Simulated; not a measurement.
## Rh wire along [100], 9 atoms a period: bands by functional and under strain

What gap, if any, does the Rh wire along [100], 9 atoms a period have, and how does it change with the functional and under strain?

Main program and level: unnamed code; DFT PBE, plane waves, PAW; relaxation of a wire's period, in the first sound run; inputs show where later runs differ.

Report form: the programs' logs are mostly left out.

### 1. Starting point

The cell holds 9 atoms: 9 Rh. Its edges and angles: a = 10.630 Å, b = 10.630 Å, c = 3.830 Å, α = 90.0°, β = 90.0°, γ = 90.0°. Vacuum lies along a and b. The structure's axis is c.

### 2. Relaxing the period

Band widths follow the bond lengths, so the wire is relaxed first. The atoms and the third cell vector are free; the box across stays fixed as vacuum. Moments are seeded so that a magnetic state can form if it lies lower. A Fermi-Dirac smearing is set since the result may be a metal. The pressure printed is a third of the stress's trace over the whole box, vacuum included; only the stress along the axis is relaxed.

The input, input.yaml:

```yaml
crystal:
  lattice:
    - [10.63, 0.0, 0.0]
    - [0.0, 10.63, 0.0]
    - [0.0, 0.0, 3.83]
  atoms:
    - { symbol: Rh, position: [0.319849483, 0.319849483, 0.0], spin: 0.8 }
    - { symbol: Rh, position: [0.319849483, 0.680150517, 0.0], spin: 0.8 }
    - { symbol: Rh, position: [0.5, 0.5, 0.0], spin: 0.8 }
    - { symbol: Rh, position: [0.680150517, 0.319849483, 0.0], spin: 0.8 }
    - { symbol: Rh, position: [0.680150517, 0.680150517, 0.0], spin: 0.8 }
    - { symbol: Rh, position: [0.319849483, 0.5, 0.5], spin: 0.8 }
    - { symbol: Rh, position: [0.5, 0.319849483, 0.5], spin: 0.8 }
    - { symbol: Rh, position: [0.5, 0.680150517, 0.5], spin: 0.8 }
    - { symbol: Rh, position: [0.680150517, 0.5, 0.5], spin: 0.8 }
magnetization:
  spin_polarized: true
kpoints:
  mp_grid: { grid: [1, 1, 21] }
scf:
  occupations: { method: fermi_dirac, width: 0.05 }
hamiltonian:
  xc: pbe
relax:
  cell: { fix: [a, b, alpha, beta, gamma] }
  max_steps: 60
```

Run with:

```bash
dft run input.yaml --threads 8 --pin off --max-ram 16384MiB --backend cpu --events-out ev --progress --plain --runs-dir out
```

Run time: 2.2 min. Hardware: 8 threads of Intel Xeon Platinum 8488C (Sapphire Rapids), shared host; peak memory 2.2 GiB.

Relaxation path:

| step | energy less that of the first step (eV) | largest force component (eV/Å) | pressure (GPa) | volume (Å³) |
| --- | --- | --- | --- | --- |
| 1 | 0.0000 | 0.9520 | -4.69 | 432.78 |
| 2 | -0.9993 | 0.8425 | 1.07 | 411.69 |
| 3 | -1.2337 | 0.1784 | 0.35 | 396.98 |
| 4 | -1.2555 | 0.2610 | 0.15 | 388.81 |
| 5 | -1.2659 | 0.0743 | 0.05 | 387.73 |
| 6 | -1.2681 | 0.0143 | -0.02 | 386.16 |
| 7 | -1.2696 | 0.0134 | -0.01 | 384.27 |
| 8 | -1.3231 | 0.1143 | 0.01 | 368.59 |
| 9 | -1.7667 | 0.4346 | -0.02 | 346.95 |
| 10 | -2.7355 | 0.6016 | -0.37 | 326.21 |
| 11 | -3.7616 | 0.4838 | 0.15 | 305.12 |
| 12 | -3.6943 | 0.5831 | -2.06 | 291.08 |
| 13 | -3.9495 | 0.0928 | 0.09 | 296.51 |
| 14 | -3.9517 | 0.0109 | -0.26 | 297.49 |
| 15 | -3.9519 | 0.0023 | -0.18 | 297.30 |
| 16* | -3.9356 | 0.0034 | -0.18 | 297.30 |

Relaxation steps marked * repeat the geometry before them on a plane-wave basis chosen anew for their cell, so energy and pressure can jump there. Relaxation step 12 was tried and not accepted.

The run keeps the 16 symmetry operations that it works with, so distortions that break them were not tested.

| cell as run | before | after | change |
| --- | --- | --- | --- |
| c (Å) | 3.830 | 2.631 | -31.3 % |

The atoms that moved most (Å, along periodic axes as changes of fractional coordinates times the final cell, across vacuum about the mean position):

| atom | dx | dy | dz | length |
| --- | --- | --- | --- | --- |
| Rh5 | 0.320 | 0.320 | 0.000 | 0.453 |
| Rh2 | -0.320 | 0.320 | 0.000 | 0.453 |
| Rh4 | 0.320 | -0.320 | 0.000 | 0.453 |
| Rh1 | -0.320 | -0.320 | 0.000 | 0.453 |
| Rh8 | 0.000 | 0.348 | 0.000 | 0.348 |
| Rh9 | 0.348 | 0.000 | 0.000 | 0.348 |
| Rh7 | 0.000 | -0.348 | 0.000 | 0.348 |
| Rh6 | -0.348 | 0.000 | 0.000 | 0.348 |

Numbers from this step:

| Property | Result |
| --- | --- |
| energy at zero smearing | -57616.4651 eV |
| cell length along the wire | 2.631 Å |

The cell's length comes to 2.631 Å with no moment. That is -31 % against the start, more than a small adjustment. 9 contacts a cell pass between under 1.1 and over 1.27 times the sum of covalent radii, so the wire has rearranged from the shape that names it.

### 3. The wire at its relaxed period

This step: DFT PBE, plane waves, PAW; channels and complex bands of a perfect wire.

At the relaxed period the Bloch states of the perfect wire are found at each energy: those that move forward count the open channels, and those that decay describe how a disturbance dies away inside the wire itself. An energy step of 0.035 eV is under the 0.039 eV that the program asks for its thermal average at 300 K.

The input, input.yaml:

```yaml
crystal:
  lattice:
    - [10.63, 0.0, 0.0]
    - [0.0, 10.63, 0.0]
    - [0.0, 0.0, 2.6310038217]
  atoms:
    - { symbol: Rh, position: [0.289745531, 0.289745531, 0.0] }
    - { symbol: Rh, position: [0.289745531, 0.710254469, 0.0] }
    - { symbol: Rh, position: [0.5, 0.5, 0.0] }
    - { symbol: Rh, position: [0.710254469, 0.289745531, 0.0] }
    - { symbol: Rh, position: [0.710254469, 0.710254469, 0.0] }
    - { symbol: Rh, position: [0.287145147, 0.5, 0.5] }
    - { symbol: Rh, position: [0.5, 0.287145147, 0.5] }
    - { symbol: Rh, position: [0.5, 0.712854853, 0.5] }
    - { symbol: Rh, position: [0.712854853, 0.5, 0.5] }
kpoints:
  mp_grid: { grid: [1, 1, 31] }
  band_path: { path: ["Γ", Z], npoints: 50 }
scf:
  occupations: { method: fermi_dirac, width: 0.05 }
hamiltonian:
  xc: pbe
output:
  transmission:
    e_range: [-2, 2]
    de: 0.035
    kmesh: [1, 1]
    reduced_basis: true
    leads: [[0, 0]]
  dos: { e_range: [-5, 4] }
  write_potential: true
  write_density: true
  volumetric_format: npy
  elf: true
```

Wall time 29 min (8 threads); peak memory 9.9 GiB.

This step gave:

```yaml
energy_at_zero_smearing: -57616.4623 eV
channels_at_the_energy_nearest_the_fermi_level_one_spin: 7
conductance_of_the_lead_as_this_run_defines_it: 9.203 G₀
band_gap: 0 eV
```

Table of open channels of the lead, one spin by energy, zero at the Fermi level:

| energy (eV) | open channels of the lead, one spin |
| --- | --- |
| -2.00 | 11 |
| -1.90 | 9 |
| -1.79 | 13 |
| -1.69 | 15 |
| -1.58 | 16 |
| -1.48 | 13 |
| -1.37 | 13 |
| -1.23 | 15 |
| -1.12 | 11 |
| -1.02 | 11 |
| -0.92 | 14 |
| -0.81 | 13 |
| -0.70 | 19 |
| -0.60 | 11 |
| -0.49 | 10 |
| -0.39 | 15 |
| -0.28 | 12 |
| -0.18 | 11 |
| -0.07 | 9 |
| -0.01 | 7 |
| 0.07 | 11 |
| 0.17 | 12 |
| 0.28 | 15 |
| 0.38 | 18 |
| 0.48 | 15 |
| 0.59 | 12 |
| 0.69 | 12 |
| 0.80 | 12 |
| 0.91 | 10 |
| 1.01 | 9 |
| 1.11 | 6 |
| 1.22 | 6 |
| 1.36 | 6 |
| 1.47 | 6 |
| 1.57 | 6 |
| 1.68 | 6 |
| 1.78 | 8 |
| 1.89 | 8 |
| 1.99 | 8 |

The slowest values at each energy, most degenerate partners merged, listed up to 1.5 1/Å. Im kz of the slowest decaying states against energy, zero at the Fermi level:

| energy (eV) | decay 1 (Å⁻¹) | decay 2 (Å⁻¹) | decay 3 (Å⁻¹) | decay 4 (Å⁻¹) |
| --- | --- | --- | --- | --- |
| -2.000 | 0.0313 | 0.115 | 0.171 | 0.189 |
| -1.790 | 0.00941 | 0.0495 | 0.113 | 0.190 |
| -1.615 | 0.0831 | 0.0962 | 0.102 | 0.141 |
| -1.405 | 0.0702 | 0.140 | 0.147 | 0.168 |
| -1.195 | 0.0629 | 0.103 | 0.165 | 0.182 |
| -0.985 | 0.0846 | 0.0931 | 0.107 | 0.114 |
| -0.810 | 0.0532 | 0.0800 | 0.0940 | 0.0950 |
| -0.600 | 0.0144 | 0.0768 | 0.0897 | 0.0956 |
| -0.390 | 0.0749 | 0.104 | 0.113 | 0.147 |
| -0.215 | 0.00783 | 0.0132 | 0.125 | 0.153 |
| -0.005 | 0.0310 | 0.0510 | 0.106 | 0.123 |
| 0.205 | 0.0116 | 0.151 | 0.175 | 0.194 |
| 0.415 | 0.0627 | 0.159 | 0.159 | 0.219 |
| 0.590 | 0.0493 | 0.0841 | 0.128 | 0.168 |
| 0.800 | 0.183 | 0.204 | 0.206 | 0.228 |
| 1.010 | 0.126 | 0.128 | 0.144 | 0.240 |
| 1.185 | 0.0597 | 0.133 | 0.190 | 0.195 |
| 1.395 | 0.0795 | 0.188 | 0.218 | 0.235 |
| 1.605 | 0.0763 | 0.158 | 0.221 | 0.259 |
| 1.815 | 0.0753 | 0.241 | 0.275 | 0.342 |

The electronic bands at the labelled points (eV, zero at the Fermi level):

| point | band 74 | band 75 | band 76 | band 77 | band 78 | band 79 | band 80 | band 81 |
| --- | --- | --- | --- | --- | --- | --- | --- | --- |
| Γ | -0.32 | -0.32 | -0.24 | -0.18 | -0.13 | 0.16 | 0.21 | 0.29 |
| halfway | -0.68 | -0.68 | -0.38 | -0.38 | -0.25 | 0.13 | 0.13 | 0.27 |
| Z | 0.40 | 0.40 | 0.47 | 0.54 | 0.71 | 0.71 | 0.87 | 0.88 |

Electrostatic potential energy in the ca plane at fractional y = 0.287, with atoms of Rh within 0.2 Å of it. With pseudopotentials it is smooth inside the atoms' cores, unlike the true potential.

Ten even steps from '_' (-83 eV) to '@' (11 eV), each cell a mean:
```
@@@@@@@@@@@@@@@@@@@@@@@@@@@@
@@@@@@@@@@@@@@@@@@@@@@@@@@@@
@@@@@@@@@@@@@@@@@@@@@@@@@@@@
@@@@@@@@@@@@@@@@@@@@@@@@@@@@
##%%%%@@@@@@@@@@@@@@@@@@%%%%
::::==++##%%@@@@@@%%##++==::
______::++%%@@@@@@%%++::____
____::==**%%@@@@@@%%**==::__
++**##%%%%@@@@@@@@@@%%%%##**
@@@@@@@@%%%%%%%%%%%%%%@@@@@@
@@@@%%##**==--::--==**##%%@@
@@@@%%++::__________::++%%@@
@@@@%%**--..______..--**%%@@
@@@@@@%%##**++++++**##%%@@@@
%%%%%%@@@@@@@@@@@@@@@@@@%%%%
----==**%%@@@@@@@@@@%%**==--
______--++%%@@@@@@%%++--____
____..--**%%@@@@@@%%**--..__
++++**##%%@@@@@@@@@@%%##**++
@@@@@@@@@@@@@@@@@@@@@@@@@@@@
@@@@@@@@@@@@@@@@@@@@@@@@@@@@
@@@@@@@@@@@@@@@@@@@@@@@@@@@@
@@@@@@@@@@@@@@@@@@@@@@@@@@@@
@@@@@@@@@@@@@@@@@@@@@@@@@@@@
```
Columns run along c (2.6 Å; values clipped at the 3rd and 97th percentile), rows up along a (10.6 Å). Atoms in or near the plane, at fractional coordinates: Rh at (0.00, 0.29), Rh at (0.00, 0.71), Rh at (0.50, 0.50).

ELF in the ca plane at fractional y = 0.287, with atoms of Rh within 0.2 Å of it. It is the smooth field of the valence electrons, not physical close to the nuclei.

Ten even steps from '0' (0.00) to '9' (0.77), each cell a mean:
```
00000000000000
00000000000000
00000111110000
11111122211111
33222223222223
88764333334678
99986333336899
99975323235799
55543333333455
33333333333333
33235678765323
33368999998633
33357899987533
33333456543333
33333333333333
77653333333567
99985333335899
99975333335799
66543233323456
11111222221111
00011111111100
00000001000000
00000000000000
00000000000000
```
Columns run along c (2.6 Å), rows up along a (10.6 Å). Atoms in or near the plane, at fractional coordinates: Rh at (0.00, 0.29), Rh at (0.00, 0.71), Rh at (0.50, 0.50).

Valence density in the ca plane at fractional y = 0.287, with atoms of Rh within 0.2 Å of it. It is the smooth field of the valence electrons, not physical close to the nuclei.

Ten even steps from '_' (0 e/Å³) to '@' (13 e/Å³), each cell a mean:
```
____________________________
____________________________
____________________________
____________________________
____________________________
====::..______________..::==
@@%%**--..__________..--**%%
##**==::..__________..::==**
......__________________....
____________________________
________..::--==--::..______
______..--**%%@@%%**--..____
______..::==**##**==::..____
__________..........________
____________________________
----::..______________..::--
@@%%**--..__________..--**%%
%%##++::..__________..::++##
::....__________________....
____________________________
____________________________
____________________________
____________________________
____________________________
```
Columns run along c (2.6 Å), rows up along a (10.6 Å). Atoms in or near the plane, at fractional coordinates: Rh at (0.00, 0.29), Rh at (0.00, 0.71), Rh at (0.50, 0.50).

By hand: the program gives 6.3104 × 10^14 S/m² over the cell's cross-section of 113.00 Å² = 1.130 × 10^-18 m², so one cell conducts 7.131 × 10^-4 S. Divided by G0 = 2e²/h = 7.748 × 10^-5 S this is 9.20 G0, a resistance of 1.40 kΩ.

At the computed energy nearest the Fermi level there are 7 channels a spin, and the thermal average gives 9.20 G₀.

### 4. Another level of theory, level LDA, cutoff 420 eV

This step: DFT LDA, plane waves, PAW; bands of a perfect wire at the PBE geometry.

The atoms stay at the PBE geometry and the functional changes. At fixed atoms LDA and the gradient-corrected functionals usually give like bands; this run checks that. Against the first PBE run of this kind, the mesh along the wire has 23 points against 31.

input.yaml, the sections that differ from step 3:

```yaml
kpoints:
  mp_grid: { grid: [1, 1, 23] }
  band_path: { path: ["Γ", Z], npoints: 50 }
hamiltonian:
  xc: lda
# crystal, scf: as in step 3
# output: removed
```

Run time: 5.5 s. Hardware: 8 threads; peak memory 1.6 GiB; 41 s of CPU time.

Numbers from this step:

```yaml
energy_at_zero_smearing: -56495.5868 eV
```

Electronic bands along the path, in eV, zero at the Fermi level:

| point | band 74 | band 75 | band 76 | band 77 | band 78 | band 79 | band 80 | band 81 |
| --- | --- | --- | --- | --- | --- | --- | --- | --- |
| Γ | -0.31 | -0.31 | -0.28 | -0.16 | -0.12 | 0.15 | 0.20 | 0.31 |
| halfway | -0.68 | -0.66 | -0.36 | -0.36 | -0.21 | 0.12 | 0.12 | 0.26 |
| Z | 0.41 | 0.41 | 0.45 | 0.56 | 0.70 | 0.70 | 0.87 | 0.91 |

Bands cross the Fermi level, as under PBE at the relaxed period.

### 5. Levels at the same atoms, level PBEsol, cutoff 420 eV

This step: DFT PBEsol, plane waves, PAW; bands of a perfect wire at the PBE geometry.

input.yaml: that of step 4 with these lines changed.

```diff
@@ -21,2 +21,2 @@
 hamiltonian:
-  xc: lda
+  xc: pbesol
```

Wall time 5.5 s (8 threads); peak memory 1.6 GiB.

Bands cross the Fermi level, as under PBE at the relaxed period.

### 6. Another level of theory, level r2SCAN, cutoff 500 eV

This step: DFT r2SCAN, plane waves, PAW; bands of a perfect wire at the PBE geometry.

The atoms stay at the PBE geometry and the functional changes. r2SCAN also reads the kinetic-energy density; it often gives larger moments and wider gaps than PBE, at a higher cost. Against the first PBE run of this kind, the cutoff is 500 eV against 420 and the mesh along the wire has 23 points against 31.

input.yaml: that of step 5 with these lines changed.

```diff
@@ -21,2 +21,2 @@
 hamiltonian:
-  xc: pbesol
+  xc: r2scan
```

It took 10 s on 8 threads; peak memory 2.3 GiB.

The electronic bands at the labelled points (eV, zero at the Fermi level):

| point | band 75 | band 76 | band 77 | band 78 | band 79 | band 80 | band 81 | band 82 |
| --- | --- | --- | --- | --- | --- | --- | --- | --- |
| Γ | -0.35 | -0.21 | -0.20 | -0.16 | 0.24 | 0.24 | 0.25 | 0.49 |
| halfway | -0.68 | -0.44 | -0.44 | -0.34 | 0.17 | 0.17 | 0.34 | 0.45 |
| Z | 0.42 | 0.52 | 0.58 | 0.80 | 0.80 | 0.89 | 0.95 | 3.50 |

Bands cross the Fermi level, as under PBE at the relaxed period.

### 7. Two-component spinors

This step: DFT PBE, plane waves, fully relativistic PAW; bands of a perfect wire with spin-orbit coupling.

Spin-orbit coupling mixes the spins and splits bands that cross or touch without it, so it can open or close channels. Fully relativistic datasets take the place of the scalar ones. Against the first PBE run of this kind, the mesh along the wire has 20 points against 31.

input.yaml: that of step 6 with these lines changed.

```diff
@@ -16,3 +16,3 @@
 kpoints:
-  mp_grid: { grid: [1, 1, 23] }
+  mp_grid: { grid: [1, 1, 20] }
   band_path: { path: ["Γ", Z], npoints: 50 }
@@ -21,2 +21,6 @@
 hamiltonian:
-  xc: r2scan
+  xc: pbe
+  pseudopotentials: { kind: paw_fr }
+magnetization:
+  noncollinear: true
+  spin_orbit: true
```

Run time: 83 s. Hardware: 8 threads; peak memory 6.5 GiB; 11 min of CPU time.

Numbers from this step:

- energy at zero smearing: -57632.7813 eV

Electronic bands along the path, in eV, zero at the Fermi level:

| point | band 149 | band 150 | band 151 | band 152 | band 155 | band 156 | band 157 | band 158 |
| --- | --- | --- | --- | --- | --- | --- | --- | --- |
| Γ | -0.22 | -0.22 | -0.22 | -0.22 | -0.10 | -0.10 | 0.13 | 0.13 |
| halfway | -0.62 | -0.62 | -0.38 | -0.38 | -0.23 | -0.23 | 0.07 | 0.07 |
| Z | 0.43 | 0.43 | 0.50 | 0.50 | 0.72 | 0.72 | 0.73 | 0.73 |

Bands cross the Fermi level, as under PBE at the relaxed period, with no moment.

### 8. At a strained period, period over the relaxed period 1.06, k-mesh 1×1×22

This step: DFT PBE, plane waves, PAW; relaxation at a fixed period.

The period is set to 1.06 times the relaxed one and the atoms relax within it: strain changes bond lengths and angles, which shifts the bands against each other. Against the first PBE run of this kind, the mesh along the wire has 22 points against 31.

The cell differs from the one that the last finished run ended in (c 2.631 → 2.789 Å).

The input, input.yaml:

```yaml
crystal:
  lattice:
    - [10.63, 0.0, 0.0]
    - [0.0, 10.63, 0.0]
    - [0.0, 0.0, 2.788864051]
  atoms:
    - { symbol: Rh, position: [0.289745531, 0.289745531, 0.0], spin: 0.8 }
    - { symbol: Rh, position: [0.289745531, 0.710254469, 0.0], spin: 0.8 }
    - { symbol: Rh, position: [0.5, 0.5, 0.0], spin: 0.8 }
    - { symbol: Rh, position: [0.710254469, 0.289745531, 0.0], spin: 0.8 }
    - { symbol: Rh, position: [0.710254469, 0.710254469, 0.0], spin: 0.8 }
    - { symbol: Rh, position: [0.287145147, 0.5, 0.5], spin: 0.8 }
    - { symbol: Rh, position: [0.5, 0.287145147, 0.5], spin: 0.8 }
    - { symbol: Rh, position: [0.5, 0.712854853, 0.5], spin: 0.8 }
    - { symbol: Rh, position: [0.712854853, 0.5, 0.5], spin: 0.8 }
magnetization:
  spin_polarized: true
kpoints:
  mp_grid: { grid: [1, 1, 22] }
  band_path: { path: ["Γ", Z], npoints: 50 }
scf:
  occupations: { method: fermi_dirac, width: 0.05 }
hamiltonian:
  xc: pbe
relax:
  max_steps: 40
  f_tol: 0.02
output:
  stress: true
```

Elapsed: 35 s, on 8 threads; peak memory 2.2 GiB.

Relaxation path:

| step | energy less that of the first step (eV) | largest force component (eV/Å) |
| --- | --- | --- |
| 1 | 0.0000 | 0.4525 |
| 2 | 0.0154 | 0.6149 |
| 3 | -0.1098 | 0.0286 |
| 4 | -0.1102 | 0.0005 |

Relaxation step 2 was tried and not accepted.

The run keeps the 16 symmetry operations that it works with, so distortions that break them were not tested.

The atoms that moved most (Å):

| atom | dx | dy | dz | length |
| --- | --- | --- | --- | --- |
| Rh1 | 0.042 | 0.042 | 0.000 | 0.060 |
| Rh2 | 0.042 | -0.042 | 0.000 | 0.060 |
| Rh4 | -0.042 | 0.042 | 0.000 | 0.060 |
| Rh5 | -0.042 | -0.042 | 0.000 | 0.060 |
| Rh8 | 0.000 | -0.046 | 0.000 | 0.046 |
| Rh9 | -0.046 | 0.000 | 0.000 | 0.046 |
| Rh7 | 0.000 | 0.046 | 0.000 | 0.046 |
| Rh6 | 0.046 | 0.000 | 0.000 | 0.046 |

Final coordinates:

```
Rh
1.0
    10.63000    0.00000    0.00000
     0.00000   10.63000    0.00000
     0.00000    0.00000    2.78886
Rh
9
Direct
  0.29372 0.29372 0.00000
  0.29372 0.70628 0.00000
  0.50000 0.50000 0.00000
  0.70628 0.29372 0.00000
  0.70628 0.70628 0.00000
  0.29149 0.50000 0.50000
  0.50000 0.29149 0.50000
  0.50000 0.70851 0.50000
  0.70851 0.50000 0.50000
```

Numbers from this step:

- energy at zero smearing: -57615.9871 eV

Bands cross the Fermi level, as under PBE at the relaxed period, with no moment.

(Part 1 of 2 ends here.)

[Logs are printed without paths, hosts, clocks, repeated set-up lines and the standing remarks that a program may print on its own settings, such as how far it seeks lower states.]

[Hosts, paths, dates, database ids (printed as entryN), source tags and the programs' standing remarks are cut or masked in the printed files.]
